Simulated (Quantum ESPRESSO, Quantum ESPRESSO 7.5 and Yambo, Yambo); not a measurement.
# Quasiparticle gap of BiSCl (1T monolayer (Janus)) in Yambo

Aim: the G0W0 gap of BiSCl (1T monolayer (Janus)) on PBE, step by step.

Program: Quantum ESPRESSO 7.5 and Yambo 5.3.0. Level of theory: PBE and many-body steps on it, plane waves. Results are calculated unless marked as measured.

**1. Set-up**

The cell holds 3 atoms: 1 Bi, 1 S and 1 Cl. Its edges and angles: a = 4.067 Å, b = 4.067 Å, c = 15.000 Å, α = 90.0°, β = 90.0°, γ = 120.0°. Vacuum lies along c.

The structure was relaxed with PBE. The runs that relaxed it are not among those shown. Spin-orbit coupling is left out unless a step names it.

**2. Ground state**

This step: Quantum ESPRESSO 7.5; DFT, PBE, plane waves, norm-conserving pseudopotentials.

The ground-state density comes first.

The input, pw.in:

```
&control
  calculation = 'scf'
  prefix = 'x'
  outdir = 'o'
  pseudo_dir = 'pseudo'
/
&system
  ibrav = 0
  nat = 3
  ntyp = 3
  ecutwfc = 76.0
  nbnd = 23
  force_symmorphic = .true.
/
&electrons
  conv_thr = 1e-10
  electron_maxstep = 80
  mixing_beta = 0.5
/
ATOMIC_SPECIES
  Bi 208.98 Bi.upf
  S 32.06 S.upf
  Cl 35.45 Cl.upf
CELL_PARAMETERS angstrom
  4.0666786881 -0.0000000000 0.0000000000
  -2.0333393440 3.5218470529 0.0000000000
  0.0000000000 0.0000000000 15.0000000000
ATOMIC_POSITIONS crystal
  Bi 0.0000000000 0.0000000000 0.5075045682
  S 0.3333333333 0.6666666667 0.6025945724
  Cl 0.6666666667 0.3333333333 0.3899008594
K_POINTS automatic
  9 9 1 0 0 0
```

The run is started by

```sh
$ OMP_NUM_THREADS=1 mpirun -n 4 pw.x -nk 4 -in pw.in > pw.out
```

What it wrote:

```text
Program PWSCF v.7.5 starts

     This program is part of the open-source Quantum ESPRESSO suite
     for quantum simulation of materials; please cite
         "P. Giannozzi et al., J. Phys.:Condens. Matter 21 395502 (2009);
         "P. Giannozzi et al., J. Phys.:Condens. Matter 29 465901 (2017);
         "P. Giannozzi et al., J. Chem. Phys. 152 154105 (2020);
     in publications or presentations arising from this work. More details at
     Message from routine setup:
     using ibrav=0 with symmetry is DISCOURAGED, use correct ibrav instead

     G-vector sticks info

     bravais-lattice index     =            0
     lattice parameter (alat)  =       7.6849  a.u.
     unit-cell volume          =    1449.7670 (a.u.)^3
     number of atoms/cell      =            3
     number of atomic types    =            3
     number of electrons       =        36.00
     number of Kohn-Sham states=           23
     kinetic-energy cutoff     =      76.0000  Ry
     charge density cutoff     =     304.0000  Ry
     scf convergence threshold =      1.0E-10
     mixing beta               =       0.5000
     number of iterations used =            8  plain     mixing
     Exchange-correlation= PBE
                           (   1   4   3   4   0   0   0)

     celldm(1)=   7.684909  celldm(2)=   0.000000  celldm(3)=   0.000000
     celldm(4)=   0.000000  celldm(5)=   0.000000  celldm(6)=   0.000000

     crystal axes: (cart. coord. in units of alat)
               a(1) = (   1.000000  -0.000000   0.000000 )
               a(2) = (  -0.500000   0.866025   0.000000 )
               a(3) = (   0.000000   0.000000   3.688514 )

     reciprocal axes: (cart. coord. in units 2 pi/alat)
               b(1) = (  1.000000  0.577350 -0.000000 )
               b(2) = (  0.000000  1.154701 -0.000000 )
               b(3) = ( -0.000000 -0.000000  0.271112 )
     Pseudo is Norm-conserving + core correction, Zval = 23.0
     Generated using ONCVPSP code by D. R. Hamann
     Using radial grid of 1484 points,  7 beta functions with:
     Pseudo is Norm-conserving + core correction, Zval =  6.0
     Generated using ONCVPSP code by D. R. Hamann
     Using radial grid of 1146 points,  6 beta functions with:
     Pseudo is Norm-conserving + core correction, Zval =  7.0
     Generated using ONCVPSP code by D. R. Hamann
     Using radial grid of 1028 points,  6 beta functions with:
     Bi               23.00   208.98000     Bi( 1.00)
     S                 6.00    32.06000     S ( 1.00)
     Cl                7.00    35.45000     Cl( 1.00)

      6 Sym. Ops. (no inversion) found

   Cartesian axes

     site n.     atom                  positions (alat units)
         1        Bi     tau(   1) = (   0.0000000   0.0000000   1.8719375  )
         2        S      tau(   2) = (  -0.0000000   0.5773503   2.2226783  )
         3        Cl     tau(   3) = (   0.5000000   0.2886751   1.4381547  )

     number of k points=    12
                       cart. coord. in units 2pi/alat
        k(    1) = (   0.0000000   0.0000000   0.0000000), wk =   0.0246914
        k(    2) = (   0.0000000   0.1283001   0.0000000), wk =   0.1481481
        k(    3) = (   0.0000000   0.2566001   0.0000000), wk =   0.1481481
        k(    4) = (   0.0000000   0.3849002   0.0000000), wk =   0.1481481
        k(    5) = (   0.0000000   0.5132002   0.0000000), wk =   0.1481481
        k(    6) = (   0.1111111   0.1924501   0.0000000), wk =   0.1481481
        k(    7) = (   0.1111111   0.3207501   0.0000000), wk =   0.2962963
        k(    8) = (   0.1111111   0.4490502   0.0000000), wk =   0.2962963
        k(    9) = (   0.1111111   0.5773503   0.0000000), wk =   0.1481481
        k(   10) = (   0.2222222   0.3849002   0.0000000), wk =   0.1481481
        k(   11) = (   0.2222222   0.5132002   0.0000000), wk =   0.2962963
        k(   12) = (   0.3333333   0.5773503   0.0000000), wk =   0.0493827

     Dense  grid:   129805 G-vectors     FFT dimensions: (  45,  45, 160)

     Initial potential from superposition of free atoms

     starting charge      35.9991, renormalised to      36.0000
     Starting wfcs are   21 randomized atomic wfcs +    2 random wfcs

     per-process dynamical memory:    96.6 Mb

     Self-consistent Calculation

     iteration #  1     ecut=    76.00 Ry     beta= 0.50

     Threshold (ethr) on eigenvalues was too large:
     Diagonalizing with lowered threshold

     total energy              =    -519.46298088 Ry
     estimated scf accuracy    <       0.25587333 Ry

     iteration #  2     ecut=    76.00 Ry     beta= 0.50

     total energy              =    -519.49224459 Ry
     estimated scf accuracy    <       0.25912821 Ry

     iteration #  3     ecut=    76.00 Ry     beta= 0.50

     total energy              =    -519.53906535 Ry
     estimated scf accuracy    <       0.11655331 Ry

     iteration #  4     ecut=    76.00 Ry     beta= 0.50

     total energy              =    -519.55359810 Ry
     estimated scf accuracy    <       0.00264904 Ry

     iteration #  5     ecut=    76.00 Ry     beta= 0.50

     total energy              =    -519.55402842 Ry
     estimated scf accuracy    <       0.00023222 Ry

     iteration #  6     ecut=    76.00 Ry     beta= 0.50

     total energy              =    -519.55405834 Ry
     estimated scf accuracy    <       0.00001611 Ry

     iteration #  7     ecut=    76.00 Ry     beta= 0.50

     total energy              =    -519.55406021 Ry
     estimated scf accuracy    <       0.00000098 Ry

     iteration #  8     ecut=    76.00 Ry     beta= 0.50

     total energy              =    -519.55406053 Ry
     estimated scf accuracy    <       0.00000007 Ry

     iteration #  9     ecut=    76.00 Ry     beta= 0.50

     total energy              =    -519.55406055 Ry
     estimated scf accuracy    <       0.00000001 Ry

     iteration # 10     ecut=    76.00 Ry     beta= 0.50

     total energy              =    -519.55406055 Ry
     estimated scf accuracy    <          8.2E-10 Ry

     iteration # 11     ecut=    76.00 Ry     beta= 0.50

     total energy              =    -519.55406055 Ry
     estimated scf accuracy    <          1.6E-10 Ry

     iteration # 12     ecut=    76.00 Ry     beta= 0.50

     End of self-consistent calculation

          k = 0.0000 0.0000 0.0000 ( 16255 PWs)   bands (ev):

  -154.8420 -92.9320 -92.9196 -92.9196 -24.1963 -24.1906 -24.1906 -24.1757
   -24.1757 -16.2252 -14.3630  -9.8189  -3.6925  -3.6609  -3.6609  -2.8396
    -2.8396  -2.2044  -0.1102   1.3913   1.3913   4.3381   4.7755

          k = 0.0000 0.1283 0.0000 ( 16269 PWs)   bands (ev):

  -154.8420 -92.9320 -92.9196 -92.9196 -24.1955 -24.1911 -24.1871 -24.1779
   -24.1760 -16.1680 -14.2838  -9.9378  -4.1274  -3.7879  -3.6997  -3.1299
    -2.8848  -1.9841   0.3059   1.3401   1.5719   4.5433   4.8619

          k = 0.0000 0.2566 0.0000 ( 16225 PWs)   bands (ev):

  -154.8420 -92.9320 -92.9197 -92.9196 -24.2006 -24.1875 -24.1807 -24.1805
   -24.1741 -16.0184 -14.0519 -10.2979  -4.8375  -4.0979  -4.0840  -3.1750
    -2.9820  -2.0051   0.7028   1.8280   1.9523   4.8814   5.1115

          k = 0.0000 0.3849 0.0000 ( 16194 PWs)   bands (ev):

     [... further k-points ...]

     highest occupied, lowest unoccupied level (ev):    -1.9177   -0.1102

!    total energy              =    -519.55406055 Ry
     estimated scf accuracy    <          1.7E-11 Ry

     The total energy is the sum of the following terms:
     one-electron contribution =   -1149.00721318 Ry
     hartree contribution      =     561.05094478 Ry
     xc contribution           =     -86.73141233 Ry
     ewald contribution        =     155.13362018 Ry

     convergence has been achieved in  12 iterations

     XML data file, charge density, pseudopotentials, collected wavefunctions

=------------------------------------------------------------------------------=
   JOB DONE.
=------------------------------------------------------------------------------=
```

It took 19 s on 4 MPI ranks of Intel Xeon 6975P-C (Granite Rapids), shared host; peak memory 0.71 GiB.

Numbers from this step:

| Quantity | Value |
| --- | --- |
| total energy | -7068.8931 eV |
| gap | 1.807 eV |
| k of the valence top | 0.1111, 0.1111, 0 |
| k of the conduction bottom | 0, 0, 0 |
| least direct gap | 2.094 eV |

The gap is indirect, with the least direct gap 0.29 eV higher.

**3. Bands along the symmetry lines**

Levels along a band path, at the cheap level, show where the edges lie and whether the meshes to come will hold them.

The input, pw.in:

```
&control
  calculation = 'bands'
  prefix = 'x'
  outdir = 'o'
  pseudo_dir = 'pseudo'
/
&system
  ibrav = 0
  nat = 3
  ntyp = 3
  ecutwfc = 76.0
  nbnd = 24
  force_symmorphic = .true.
/
&electrons
  conv_thr = 1e-9
  electron_maxstep = 80
  diago_full_acc = .true.
  diago_thr_init = 5e-6
/
ATOMIC_SPECIES
  Bi 208.98 Bi.upf
  S 32.06 S.upf
  Cl 35.45 Cl.upf
CELL_PARAMETERS angstrom
  4.0666786881 -0.0000000000 0.0000000000
  -2.0333393440 3.5218470529 0.0000000000
  0.0000000000 0.0000000000 15.0000000000
ATOMIC_POSITIONS crystal
  Bi 0.0000000000 0.0000000000 0.5075045682
  S 0.3333333333 0.6666666667 0.6025945724
  Cl 0.6666666667 0.3333333333 0.3899008594
K_POINTS crystal
  25
  0.00000000 0.00000000 0.00000000 1
  0.06250000 0.00000000 0.00000000 1
  0.12500000 0.00000000 0.00000000 1
  0.18750000 0.00000000 0.00000000 1
  0.25000000 0.00000000 0.00000000 1
  0.31250000 0.00000000 0.00000000 1
  0.37500000 0.00000000 0.00000000 1
  0.43750000 0.00000000 0.00000000 1
  0.50000000 0.00000000 0.00000000 1
  0.47916667 0.04166667 0.00000000 1
  0.45833333 0.08333333 0.00000000 1
  0.43750000 0.12500000 0.00000000 1
  0.41666666 0.16666666 0.00000000 1
  0.39583333 0.20833333 0.00000000 1
  0.37500000 0.25000000 0.00000000 1
  0.35416666 0.29166666 0.00000000 1
  0.33333333 0.33333333 0.00000000 1
  0.29166666 0.29166666 0.00000000 1
  0.25000000 0.25000000 0.00000000 1
  0.20833333 0.20833333 0.00000000 1
  0.16666666 0.16666666 0.00000000 1
  0.12500000 0.12500000 0.00000000 1
  0.08333333 0.08333333 0.00000000 1
  0.04166667 0.04166667 0.00000000 1
  0.00000000 0.00000000 0.00000000 1
```

What it wrote:

```text
[banner, memory and clock lines left out]
Program PWSCF v.7.5 starts

     Atomic positions and unit cell read from directory:
     o/x.save/

     Message from routine setup:
     using ibrav=0 with symmetry is DISCOURAGED, use correct ibrav instead

     G-vector sticks info

     bravais-lattice index     =            0
     lattice parameter (alat)  =       7.6849  a.u.
     unit-cell volume          =    1449.7670 (a.u.)^3
     number of atoms/cell      =            3
     number of atomic types    =            3
     number of electrons       =        36.00
     number of Kohn-Sham states=           24
     kinetic-energy cutoff     =      76.0000  Ry
     charge density cutoff     =     304.0000  Ry
     Exchange-correlation= PBE
                           (   1   4   3   4   0   0   0)

     celldm(1)=   7.684909  celldm(2)=   0.000000  celldm(3)=   0.000000
     celldm(4)=   0.000000  celldm(5)=   0.000000  celldm(6)=   0.000000

     crystal axes: (cart. coord. in units of alat)
               a(1) = (   1.000000  -0.000000   0.000000 )
               a(2) = (  -0.500000   0.866025   0.000000 )
               a(3) = (   0.000000   0.000000   3.688514 )

     reciprocal axes: (cart. coord. in units 2 pi/alat)
               b(1) = (  1.000000  0.577350 -0.000000 )
               b(2) = (  0.000000  1.154701 -0.000000 )
               b(3) = ( -0.000000 -0.000000  0.271112 )
     Pseudo is Norm-conserving + core correction, Zval = 23.0
     Generated using ONCVPSP code by D. R. Hamann
     Using radial grid of 1484 points,  7 beta functions with:
     Pseudo is Norm-conserving + core correction, Zval =  6.0
     Generated using ONCVPSP code by D. R. Hamann
     Using radial grid of 1146 points,  6 beta functions with:
     Pseudo is Norm-conserving + core correction, Zval =  7.0
     Generated using ONCVPSP code by D. R. Hamann
     Using radial grid of 1028 points,  6 beta functions with:
     Bi               23.00   208.98000     Bi( 1.00)
     S                 6.00    32.06000     S ( 1.00)
     Cl                7.00    35.45000     Cl( 1.00)

      6 Sym. Ops. (no inversion) found

   Cartesian axes

     site n.     atom                  positions (alat units)
         1        Bi     tau(   1) = (   0.0000000   0.0000000   1.8719375  )
         2        S      tau(   2) = (  -0.0000000   0.5773503   2.2226783  )
         3        Cl     tau(   3) = (   0.5000000   0.2886751   1.4381547  )

     number of k points=    25
                       cart. coord. in units 2pi/alat
        k(    1) = (   0.0000000   0.0000000   0.0000000), wk =   0.0800000
        k(    2) = (   0.0625000   0.0360844   0.0000000), wk =   0.0800000
        k(    3) = (   0.1250000   0.0721688   0.0000000), wk =   0.0800000
[...]
[... 13 further rows ...]
        k(   24) = (   0.0416667   0.0721688   0.0000000), wk =   0.0800000
        k(   25) = (   0.0000000   0.0000000   0.0000000), wk =   0.0800000

     Dense  grid:   129805 G-vectors     FFT dimensions: (  45,  45, 160)

     The potential is recalculated from file :
     o/x.save/charge-density

     Starting wfcs are   21 randomized atomic wfcs +    3 random wfcs

     Band Structure Calculation

     End of band structure calculation

          k = 0.0000 0.0000 0.0000 ( 16255 PWs)   bands (ev):

  -154.8419 -92.9320 -92.9196 -92.9196 -24.1963 -24.1906 -24.1906 -24.1757
   -24.1757 -16.2252 -14.3629  -9.8188  -3.6925  -3.6609  -3.6609  -2.8395
    -2.8395  -2.2043  -0.1102   1.3913   1.3913   4.3381   4.7755   5.8626

          k = 0.0625 0.0361 0.0000 ( 16297 PWs)   bands (ev):

[...]
k = 0.1250 0.0722 0.0000 ( 16281 PWs)   bands (ev):

[...]
k = 0.0417 0.0722 0.0000 ( 16277 PWs)   bands (ev):

[...]
k = 0.0000 0.0000 0.0000 ( 16255 PWs)   bands (ev):

[...]
-24.1757 -16.2252 -14.3629  -9.8188  -3.6925  -3.6609  -3.6609  -2.8395
    -2.8395  -2.2043  -0.1102   1.3913   1.3913   4.3381   4.7755   5.8626

     XML data file, pseudopotentials, collected wavefunctions
```

It took 11 s on 4 MPI ranks; peak memory 0.54 GiB.

This step gave:

- gap: 1.818 eV
- k of the valence top: 0.125, 0.125, 0
- k of the conduction bottom: 0, 0, 0
- least direct gap: 2.094 eV

The gap is 1.818 eV, +0.010 eV from the run before at this level.

The electronic bands at the labelled points (eV, zero at the top of the highest filled band):

```csv
point,band 15,band 16,band 17,band 18,band 19,band 20,band 21,band 22
Γ,-1.73,-0.91,-0.91,-0.28,1.82,3.32,3.32,6.27
halfway,-2.24,-1.24,-1.08,-0.14,2.68,3.94,3.97,6.84
M,-2.53,-1.21,-1.19,-0.68,2.84,4.35,4.63,6.58
halfway,-2.63,-1.44,-1.12,-0.39,3.50,4.11,4.65,7.04
K,-3.07,-1.49,-1.10,-0.27,3.90,4.28,4.60,8.02
halfway,-2.05,-1.40,-1.13,-0.07,3.22,3.58,4.22,7.00
Γ,-1.73,-0.91,-0.91,-0.28,1.82,3.32,3.32,6.27
```

[end of part 1 of 3]

[Paths, hosts, dates, memory and timing lines, banners, echoed tables and standing remarks are left out of the program output.]

[Logs are printed without paths, hosts, clocks, repeated set-up lines and the standing remarks that a program may print on its own settings, such as how far it seeks lower states.]

[Runs of the session that timed out or met a known fault of the program may be left out.]

[Hosts, paths, dates, database ids (printed as entryN), source tags and the programs' standing remarks are cut or masked in the printed files.]
